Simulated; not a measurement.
**Hf chain started as a dimerised line: one chain at several levels of theory**

Aim: how far do the period, the moment and the conductance of the Hf chain started as a dimerised line depend on the functional, the datasets and spin-orbit coupling, and at what cost?

Method: DFT PBE, plane waves, PAW; relaxation of a chain's period, in the first sound run; inputs show where later runs differ.

### 1. The structure

The cell holds 2 atoms: 2 Hf. Its edges and angles: a = 7.500 Å, b = 7.500 Å, c = 6.650 Å, α = 90.0°, β = 90.0°, γ = 90.0°. Vacuum lies along a and b. The structure's axis is c.

### 2. Relaxation of atoms and period, level PBE, cutoff 420 eV

Band widths follow the bond lengths, so the chain is relaxed first. The atoms and the third cell vector are free; the box across stays fixed as vacuum. Moments are seeded so that a magnetic state can form if it lies lower. A Fermi-Dirac smearing is set since the result may be a metal. The pressure printed is a third of the stress's trace over the whole box, vacuum included; only the stress along the axis is relaxed.

input.yaml reads:

```yaml
crystal:
  lattice:
    - [7.5, 0.0, 0.0]
    - [0.0, 7.5, 0.0]
    - [0.0, 0.0, 6.65]
  atoms:
    - { symbol: Hf, position: [0.5, 0.5, 0.0], spin: 1.0 }
    - { symbol: Hf, position: [0.5, 0.5, 0.45], spin: 1.0 }
magnetization:
  spin_polarized: true
kpoints:
  mp_grid: { grid: [1, 1, 13] }
scf:
  occupations: { method: fermi_dirac, width: 0.05 }
hamiltonian:
  xc: pbe
relax:
  cell: { fix: [a, b, alpha, beta, gamma] }
  max_steps: 60
```

The run is started by

```console
> dft run input.yaml --threads 4 --pin off --max-ram 8192MiB --backend cpu --events-out ev --progress --plain --runs-dir out
```

Numbers of over 12 decimals in the logs are rounded to 6 here.

Log:

```text
Engine: dft, aarch64-unknown-linux-gnu
Pseudopotentials: kind: paw
Pseudopotential: Hf, paw, valence charge 26, recommended cutoff 420 eV (normal), Hf.paw
Functional definition: PBE
  parameter kappa = 0.804
  parameter beta = 0.066725
  exchange = pbe_x(kappa = kappa, mu = beta*pi^2/3)
  correlation = pbe_c(beta = beta)
Crystal: 2 atoms, lattice volume = 374.062 Å³
Basis set: ecut = 420 eV, 7343 PW (Γ), exchange–correlation on 108×108×90 points (8 copies of the dense FFT grid, shifted against one another)
Bands: 33, of which v1, the nominal top of the filled ones, is band 26 counted from 1 (25 counted from 0)
Symmetry: 16 space group operations
Space group: P4/mmm (ITA 123), of the structure as read, at distance tolerance 7.2e-5 Å
Magnetic group: BNS 123.339 (UNI 999), of the structure as read, at distance tolerance 7.2e-5 Å
k-points: 7 of 13
Non-local potential: Hf, projectors of the file, l = 0: 3, l = 1: 2, l = 2: 2, l = 3: 3
PAW form: soft (Blöchl's): semilocal exchange-correlation on the pseudo side does not see the compensation charge
PAW one-centre angular grid: Hf, 590 points (default); XC on 64 Gauss nodes
Initial density: superposition of atomic densities (neutral atoms: chi_scale 0, normalization atom)
Starting moments: Σ|m| = 2 μB on 2 of 2 sites
Initial wavefunctions: pseudopotential atomic-orbital guess
Functional: x = pbe(κ = 0.804, μ = 0.219515), c = pbe(β = 0.066725)
SCF iter   1: F=—  HF=-31433.195030 eV  |F-HF|=—  |Δ(HF+E_count)|=         —  Δρ=1.28e-2 (↑1.28e-2 ↓8.17e-3)  dr2=3.02e0  dr2_m=5.11e-2  M=2.070 μB ∫|m|=2.070 μB  β_m=0.30  ethr=3.10e-3  ⟨swp⟩=6.0  Hψ=1595  notcnv=0
Mixer restart at iter 1: flushing history
preconditioner: auto → LDOS  [metal: Δε(μ)=0.037 eV  Ē_g=11.424 eV  σ=0.050 eV  W_gap=0.18  n_scr=48 (ndim 8)  ℏωp=11.5 eV  f_vac=0.643  D(μ)=7.71/eV (n_scr^D=48)]
spin=Collinear: LDOS preconditioning applied to the charge; magnetization (m = ρ↑ − ρ↓) channel mixes plain (no charge-response kernel on spin).
SCF iter   2: F=—  HF=-31432.936533 eV  |F-HF|=—  |Δ(HF+E_count)|=   2.58e-1  Δρ=8.41e-3 (↑8.41e-3 ↓4.70e-3)  dr2=1.14e0  dr2_m=2.71e-2  M=2.235 μB ∫|m|=2.235 μB  β_m=0.53  ethr=3.10e-3  ⟨swp⟩=2.1  Hψ=667  notcnv=0
SCF iter   3: F=—  HF=-31432.884965 eV  |F-HF|=—  |Δ(HF+E_count)|=   5.16e-2  Δρ=2.22e-3 (↑2.22e-3 ↓1.79e-3)  dr2=3.35e-2  dr2_m=7.01e-3  M=2.587 μB ∫|m|=2.588 μB  β_m=0.59  ethr=2.19e-3  ⟨swp⟩=2.4  Hψ=621  notcnv=0
SCF iter   4: F=—  HF=-31433.049303 eV  |F-HF|=—  |Δ(HF+E_count)|=         —  Δρ=7.15e-3 (↑7.15e-3 ↓5.82e-3)  dr2=1.17e-1  dr2_m=1.08e-1  M=3.900 μB ∫|m|=3.900 μB  β_m=1.00  ethr=6.44e-5  ⟨swp⟩=2.2  Hψ=883  notcnv=0
Mixer restart at iter 4: flushing history
SCF iter   5: F=—  HF=-31433.066016 eV  |F-HF|=—  |Δ(HF+E_count)|=   1.67e-2  Δρ=1.77e-3 (↑1.77e-3 ↓1.43e-3)  dr2=7.47e-3  dr2_m=6.37e-3  M=4.259 μB ∫|m|=4.259 μB  β_m=0.59  ethr=9.62e-5  ⟨swp⟩=7.4  Hψ=3495  notcnv=0  defer=13
automatic band count: the SCF goes on with 39 bands, as 33 were too few: the levels above may hold too much charge
SCF iter   6: F=—  HF=-31433.081954 eV  |F-HF|=—  |Δ(HF+E_count)|=   1.59e-2  Δρ=1.56e-3 (↑1.56e-3 ↓1.26e-3)  dr2=4.50e-3  dr2_m=5.95e-3  M=4.469 μB ∫|m|=4.469 μB  β_m=0.63  ethr=1.44e-5  ⟨swp⟩=2.0  Hψ=1183  notcnv=0  defer=21
SCF iter   7: F=—  HF=-31433.091891 eV  |F-HF|=—  |Δ(HF+E_count)|=   9.94e-3  Δρ=1.29e-3 (↑1.29e-3 ↓9.26e-4)  dr2=2.99e-3  dr2_m=3.42e-3  M=4.590 μB ∫|m|=4.590 μB  β_m=0.81  ethr=8.65e-6  ⟨swp⟩=2.0  Hψ=1050  notcnv=0  defer=21
SCF iter   8: F=—  HF=-31433.102420 eV  |F-HF|=—  |Δ(HF+E_count)|=   1.05e-2  Δρ=6.42e-4 (↑6.42e-4 ↓3.55e-4)  dr2=1.63e-3  dr2_m=6.77e-4  M=4.717 μB ∫|m|=4.717 μB  β_m=0.91  ethr=5.76e-6  ⟨swp⟩=2.0  Hψ=1057  notcnv=0  defer=21
SCF iter   9: F=—  HF=-31433.105246 eV  |F-HF|=—  |Δ(HF+E_count)|=   2.83e-3  Δρ=1.42e-4 (↑1.42e-4 ↓1.17e-4)  dr2=2.23e-4  dr2_m=1.92e-5  M=4.764 μB ∫|m|=4.764 μB  β_m=0.93  ethr=3.13e-6  ⟨swp⟩=2.0  Hψ=1049  notcnv=0  defer=21
SCF iter  10: F=—  HF=-31433.105367 eV  |F-HF|=—  |Δ(HF+E_count)|=   1.21e-4  Δρ=9.72e-5 (↑9.72e-5 ↓7.96e-5)  dr2=2.02e-4  dr2_m=5.28e-6  M=4.769 μB ∫|m|=4.769 μB  β_m=0.79  ethr=4.30e-7  ⟨swp⟩=2.0  Hψ=1032  notcnv=0  defer=21
SCF iter  11: F=—  HF=-31433.105338 eV  |F-HF|=—  |Δ(HF+E_count)|=   2.93e-5  Δρ=4.58e-5 (↑4.58e-5 ↓2.97e-5)  dr2=1.09e-5  dr2_m=3.61e-6  M=4.769 μB ∫|m|=4.769 μB  β_m=0.82  ethr=3.89e-7  ⟨swp⟩=2.0  Hψ=930  notcnv=0  defer=21
SCF iter  12: F=—  HF=-31433.105343 eV  |F-HF|=—  |Δ(HF+E_count)|=   5.68e-6  Δρ=1.25e-5 (↑1.25e-5 ↓8.51e-6)  dr2=9.32e-7  dr2_m=2.77e-7  M=4.771 μB ∫|m|=4.771 μB  β_m=0.91  ethr=2.10e-8  ⟨swp⟩=2.0  Hψ=901  notcnv=0  defer=21
SCF iter  13: F=—  HF=-31433.105344 eV  |F-HF|=—  |Δ(HF+E_count)|=   9.30e-7  Δρ=3.18e-6 (↑3.18e-6 ↓2.53e-6)  dr2=3.41e-8  dr2_m=2.06e-8  M=4.772 μB ∫|m|=4.772 μB  β_m=0.95  ethr=1.79e-9  ⟨swp⟩=2.0  Hψ=942  notcnv=0  defer=21
SCF iter  14: F=—  HF=-31433.105344 eV  |F-HF|=—  |Δ(HF+E_count)|=   2.80e-8  Δρ=1.37e-6 (↑1.37e-6 ↓1.01e-6)  dr2=4.96e-9  dr2_m=3.65e-9  M=4.772 μB ∫|m|=4.772 μB  β_m=0.86  ethr=6.56e-11  ⟨swp⟩=2.0  Hψ=1865  notcnv=0
SCF iter  15: F=-31433.105344 eV  HF=-31433.105344 eV  |F-HF|=5.42e-10  |Δ(HF+E_count)|=   6.17e-9  Δρ=4.63e-7 (↑4.63e-7 ↓3.56e-7)  dr2=4.25e-10  dr2_m=4.49e-10  M=4.772 μB ∫|m|=4.772 μB  ethr=9.54e-12  ⟨swp⟩=3.0  Hψ=1291  notcnv=0
SCF 1 converged in 15 iterations: F = -31433.105344 eV  dr2 = 4.25e-10
  greatest PAW one-centre occupation: 0.999 electrons in one spin orbital (limit 2), on the Hf atom at site 1 (counted from 0), in its partial waves of l = 0
relax step   1: F+E_penalty+E_count = -31433.10534436 eV  Δ(F+E_penalty+E_count) = +0.000e0 eV  max|allowed force component| = 1.181e0 eV/Å  Δτ_max = 0.0000 Å  P = -1.108 GPa  Ω = 374.062 Å³  fix = [a, b, alpha, beta, gamma]  reactions: a -0.344, b -0.344 GPa  (15 SCF iters, dr2 threshold 1.00e-7 eV, accepted)
Crystal: 2 atoms, lattice volume = 358.594 Å³
Basis set: ecut = 420 eV, 7021 PW (Γ), exchange–correlation on 108×108×90 points (8 copies of the dense FFT grid, shifted against one another)
Bands: 39, of which v1, the nominal top of the filled ones, is band 26 counted from 1 (25 counted from 0)
Initial density: handed on by an earlier stage of this run
Starting moments: Σ|m| = 2 μB on 2 of 2 sites; this step starts from the density that it was given
Initial wavefunctions: those handed on with the density
iter 1 solved again at ethr=1.65e-4 eV; its pass at ethr=3.10e-3 eV (dr2=8.60e-2 eV) is discarded
[...]
relax step   6: F+E_penalty+E_count = -31434.42748022 eV  Δ(F+E_penalty+E_count) = +2.923e-2 eV  max|allowed force component| = 2.333e-1 eV/Å  Δτ_max = 0.0332 Å  P = +0.381 GPa  Ω = 289.752 Å³  energy of the carried Pulay correction = +3.000e-3 eV  fix = [a, b, alpha, beta, gamma]  (11 SCF iters, dr2 threshold 2.00e-7 eV, rejected (line search))
[...]
relax step   7: F+E_penalty+E_count = -31434.47170154 eV  Δ(F+E_penalty+E_count) = -1.499e-2 eV  max|allowed force component| = 7.066e-2 eV/Å  Δτ_max = 0.0045 Å  P = -0.241 GPa  Ω = 299.523 Å³  energy of the carried Pulay correction = +2.614e-3 eV  fix = [a, b, alpha, beta, gamma]  reactions: a -0.333, b -0.333 GPa  (11 SCF iters, accepted)
[...]
relax step   8: F+E_penalty+E_count = -31434.47226956 eV  Δ(F+E_penalty+E_count) = -5.680e-4 eV  max|allowed force component| = 1.154e-2 eV/Å  Δτ_max = 0.0065 Å  P = -0.218 GPa  Ω = 298.667 Å³  energy of the carried Pulay correction = +2.647e-3 eV  fix = [a, b, alpha, beta, gamma]  reactions: a -0.334, b -0.334 GPa  (7 SCF iters, dr2 threshold 2.00e-7 eV, accepted)
[...]
relax step   9: F+E_penalty+E_count = -31434.47227467 eV  Δ(F+E_penalty+E_count) = -5.104e-6 eV  max|allowed force component| = 1.001e-4 eV/Å  Δτ_max = 0.0005 Å  P = -0.223 GPa  Ω = 298.695 Å³  energy of the carried Pulay correction = +2.646e-3 eV  fix = [a, b, alpha, beta, gamma]  reactions: a -0.334, b -0.334 GPa  (6 SCF iters, dr2 threshold 8.32e-9 eV, accepted)
Basis set: ecut = 420 eV, 5913 PW (Γ), exchange–correlation on 108×108×72 points (8 copies of the dense FFT grid, shifted against one another)
Initial wavefunctions: pseudopotential atomic-orbital guess (no wavefunctions were taken with the density)
iter 1 solved again at ethr=8.05e-8 eV; its pass at ethr=3.10e-3 eV (dr2=4.18e-5 eV) is discarded
SCF iter   1: F=—  HF=-31434.470278 eV  |F-HF|=—  |Δ(HF+E_count)|=         —  Δρ=4.04e-5 (↑4.04e-5 ↓4.03e-5)  dr2=3.79e-6  dr2_m=6.94e-12  M=0.000 μB ∫|m|=0.000 μB  β_m=0.65  ethr=8.05e-8  ⟨swp⟩=4.1  Hψ=3864  notcnv=0
preconditioner: auto → Resta (q_TF=auto, 2.039 Å⁻¹)  ε∞=2.0  [insulator: Δε(μ)=0.321 eV  Ē_g=12.598 eV  σ=0.050 eV  W_gap=0.92  n_scr=38 (ndim 8)  ℏωp=12.9 eV  f_vac=0.667  D(μ)=0.82/eV (n_scr^D=0)  ε∞_Penn≈2.0  vacuum switching on, ρ_ref=1.2e-2 e/Å³]
spin=Collinear: Resta preconditioning applied to the charge; magnetization (m = ρ↑ − ρ↓) channel mixes plain (no charge-response kernel on spin).
SCF iter   2: F=—  HF=-31434.470122 eV  |F-HF|=—  |Δ(HF+E_count)|=   1.57e-4  Δρ=2.12e-5 (↑2.12e-5 ↓2.12e-5)  dr2=3.20e-6  dr2_m=1.16e-12  M=0.000 μB ∫|m|=0.000 μB  β_m=0.39  ethr=7.28e-9  ⟨swp⟩=2.6  Hψ=918  notcnv=0
SCF iter   3: F=—  HF=-31434.470119 eV  |F-HF|=—  |Δ(HF+E_count)|=   2.54e-6  Δρ=1.37e-5 (↑1.37e-5 ↓1.37e-5)  dr2=4.85e-7  dr2_m=9.90e-13  M=0.000 μB ∫|m|=0.000 μB  β_m=0.54  ethr=6.15e-9  ⟨swp⟩=2.0  Hψ=910  notcnv=0
SCF iter   4: F=—  HF=-31434.470120 eV  |F-HF|=—  |Δ(HF+E_count)|=   9.48e-7  Δρ=2.20e-6 (↑2.20e-6 ↓2.20e-6)  dr2=1.75e-8  dr2_m=8.44e-14  M=0.000 μB ∫|m|=0.000 μB  β_m=0.54  ethr=9.32e-10  ⟨swp⟩=2.9  Hψ=946  notcnv=0
SCF iter   5: F=—  HF=-31434.470120 eV  |F-HF|=—  |Δ(HF+E_count)|=   2.74e-8  Δρ=6.79e-7 (↑6.79e-7 ↓6.78e-7)  dr2=1.13e-9  dr2_m=3.77e-14  M=0.000 μB ∫|m|=0.000 μB  β_m=0.74  ethr=3.36e-11  ⟨swp⟩=2.3  Hψ=811  notcnv=0
SCF iter   6: F=—  HF=-31434.470120 eV  |F-HF|=—  |Δ(HF+E_count)|=   3.72e-8  Δρ=6.80e-8 (↑6.73e-8 ↓6.80e-8)  dr2=3.34e-11  dr2_m=1.83e-14  M=0.000 μB ∫|m|=0.000 μB  β_m=0.81  ethr=2.18e-12  ⟨swp⟩=2.1  Hψ=922  notcnv=0
SCF iter   7: F=—  HF=-31434.470120 eV  |F-HF|=—  |Δ(HF+E_count)|=  3.64e-11  Δρ=1.47e-8 (↑1.47e-8 ↓1.44e-8)  dr2=1.08e-12  dr2_m=3.29e-15  M=0.000 μB ∫|m|=0.000 μB  β_m=0.86  ethr=1.00e-12  ⟨swp⟩=1.0  Hψ=546  notcnv=0
SCF iter   8: F=-31434.470120 eV  HF=-31434.470120 eV  |F-HF|=7.28e-12  |Δ(HF+E_count)|=  7.28e-12  Δρ=6.60e-9 (↑6.53e-9 ↓6.60e-9)  dr2=6.57e-13  dr2_m=1.34e-15  M=0.000 μB ∫|m|=0.000 μB  ethr=1.00e-12  ⟨swp⟩=4.6  Hψ=2236  notcnv=0
the starting moments were not kept: the SCF closed with an absolute magnetisation of 2.4e-7 μB, where they sum to 2 μB in size (2 sites). That is at most 0.1 of that sum. Measured as dr2_m measures the in/out step, that magnetisation stands 2.5e-15 eV from none, at or under the dr2_threshold of 2.0e-11 eV: it is no larger than a step whose dr2_m would equal this threshold.
SCF 10 converged in 8 iterations: F = -31434.470120 eV  dr2 = 6.57e-13
relax step  10: F+E_penalty+E_count = -31434.47012025 eV  Δ(F+E_penalty+E_count) = +2.154e-3 eV  max|allowed force component| = 5.145e-3 eV/Å  Δτ_max = 0.0000 Å  P = -0.224 GPa  Ω = 298.695 Å³  fix = [a, b, alpha, beta, gamma]  reactions: a -0.336, b -0.336 GPa  stress off target by 5.85e-4 GPa on what of the cell is left free  SCF on the basis re-selected at this cell (its energy is not comparable with the rows above)  (8 SCF iters)
basis re-selected at this cell: Δ(F+E_penalty+E_count) = +2.154e-3 eV, ΔP = -0.001 GPa vs the last step (what re-selecting the basis moved, of the pressure what is left beyond the Pulay correction that the steps carried, after the strain that the cell walked since its last selection, with what the two solves' SCF thresholds leave and, on support functions, any second-order correction that the steps lacked; it is no measure of the basis error at this ecutwfc). The dense FFT grid was sized anew with the basis: this SCF ran on 54×54×36 points, the steps before it on 54×54×45, so part of this shift can come from that change (see relax.cell in the input reference). [rest of the remark cut]
SCF converged after 8 iterations
Magnetization: 0.0000 μB (26.0000 up, 26.0000 down)
Absolute magnetization: 0.0000 μB (∫|ρ↑−ρ↓|, with the PAW one-centre terms)
Spin contamination: 0.0000 ħ² per cell (⟨S²⟩ above its minimum at these occupations)
Per-site moments (μB) at R_I (Å): [(6.646095233280639e-9, 0.984341), (6.646095314893372e-9, 0.984341)]
Free energy (F): -31434.470120 eV
Harris-Foulkes:  -31434.470120 eV  (|F-HF|=7.28e-12)
Internal energy: -31434.460234 eV  (E = F + TS)
E sigma→0 (E₀):  -31434.465177 eV
Entropy (-TS):   -0.009886 eV (-4.943 meV/atom)
Fermi energy:    0.287057 eV
--- Per-component energies (eV) ---
  E_band       = -965.284619
  E_kinetic    = 851.642237
  E_local      = -23515.520992  (includes V_loc(G=0)·N_el)
  E_nonlocal   = -2489.096043
  E_hartree    = 10934.807376
  E_xc         = -595.664837
  E_vxc        = -526.077589  (∫ρ·V_xc dr)
  E_paw        = -13855.295365  (= ΣΔE_a)
  E_vpaw       = 2844.153128  (= ΣTr[D̂ρ^β])
  E_aug_tail   = -0.000003  (compensation charges beyond the density's cutoff)
  E_ewald      = -2765.332606
  E_smearing   = -0.009886  (= −TS)
  E_closure    = 0.000000  (closes the sum)
  Σ components = -31434.470120   (vs F -31434.470120, Δ=0.00e0)
--- Forces (eV/Å), atoms counted from 1 ---
  atom   1  Hf     0.00000000     0.00000000    -0.00514524
  atom   2  Hf     0.00000000     0.00000000     0.00514524
  max |Σ_I F_I| component: 2.02e-28 eV/Å
--- Stress (GPa, compression-positive) ---
       -0.336131       0.000000       0.000000
        0.000000      -0.336131       0.000000
        0.000000       0.000000       0.000585
  P = ⅓ Tr σ = -0.2239 GPa (-2.239 kbar)
--- Relaxed structure (9 steps of the walk, 8 accepted, 1 SCFs on fresh bases) ---
  F+E_penalty+E_count = -31434.47012025 eV   max|allowed force component| = 5.145e-3 eV/Å   (the final SCF, on the basis selected at the relaxed cell)
  cell:  # Å, volume = 298.6946 Å³
    - [7.5, 0.0, 0.0]
    - [0.0, 7.5, 0.0]
    - [0.0, 0.0, 5.310126]
  atoms:
    - { symbol: Hf, position: [0.5, 0.5, 0.000308327] }
    - { symbol: Hf, position: [0.5, 0.5, 0.449692] }
```

Wall time 45 s (4 threads of Arm Neoverse V1, shared host); peak memory 0.76 GiB; 2.9 min of CPU time.

The steps of the relaxation:

| step | energy less that of the first step (eV) | largest force component (eV/Å) | pressure (GPa) | volume (Å³) |
| --- | --- | --- | --- | --- |
| 1 | 0.0000 | 1.1808 | -1.11 | 374.06 |
| 2 | -0.2915 | 0.5237 | -0.72 | 358.59 |
| 3 | -0.7637 | 1.2762 | -1.56 | 340.30 |
| 4 | -1.1157 | 1.3506 | -0.45 | 322.29 |
| 5 | -1.3514 | 0.1734 | -0.53 | 304.30 |
| 6 | -1.3221 | 0.2333 | 0.38 | 289.75 |
| 7 | -1.3664 | 0.0707 | -0.24 | 299.52 |
| 8 | -1.3669 | 0.0115 | -0.22 | 298.67 |
| 9 | -1.3669 | 0.0001 | -0.22 | 298.69 |
| 10* | -1.3648 | 0.0051 | -0.22 | 298.69 |

Relaxation steps marked * repeat the geometry before them on a plane-wave basis chosen anew for their cell, so energy and pressure can jump there. Relaxation step 6 was tried and not accepted.

The run keeps the 16 symmetry operations that it works with, so distortions that break them were not tested.

| cell as run | before | after | change |
| --- | --- | --- | --- |
| c (Å) | 6.650 | 5.310 | -20.1 % |

The relaxed structure:

```cif
data_structure
_symmetry_space_group_name_H-M 'P 1'
_symmetry_Int_Tables_number 1
_cell_length_a 7.5000
_cell_length_b 7.5000
_cell_length_c 5.3101
_cell_angle_alpha 90.000
_cell_angle_beta 90.000
_cell_angle_gamma 90.000
_cell_volume 298.69
loop_
_atom_site_label
_atom_site_type_symbol
_atom_site_fract_x
_atom_site_fract_y
_atom_site_fract_z
_atom_site_occupancy
Hf1 Hf 0.50000 0.50000 0.00031 1
Hf2 Hf 0.50000 0.50000 0.44969 1
```

This step gave:

```
energy at zero smearing    : -31434.4652 eV
cell length along the wire : 5.310 Å
```

The cell's length comes to 5.310 Å with no moment. That is -20 % against the start, more than a small adjustment.

The cell shrank by 20.1 % in its periodic edges.

(Continued in part 2 of 4.)

[Logs are printed without paths, hosts, clocks, repeated set-up lines and the standing remarks that a program may print on its own settings, such as how far it seeks lower states.]

[Hosts, paths, dates, database ids (printed as entryN), source tags and the programs' standing remarks are cut or masked in the printed files.]
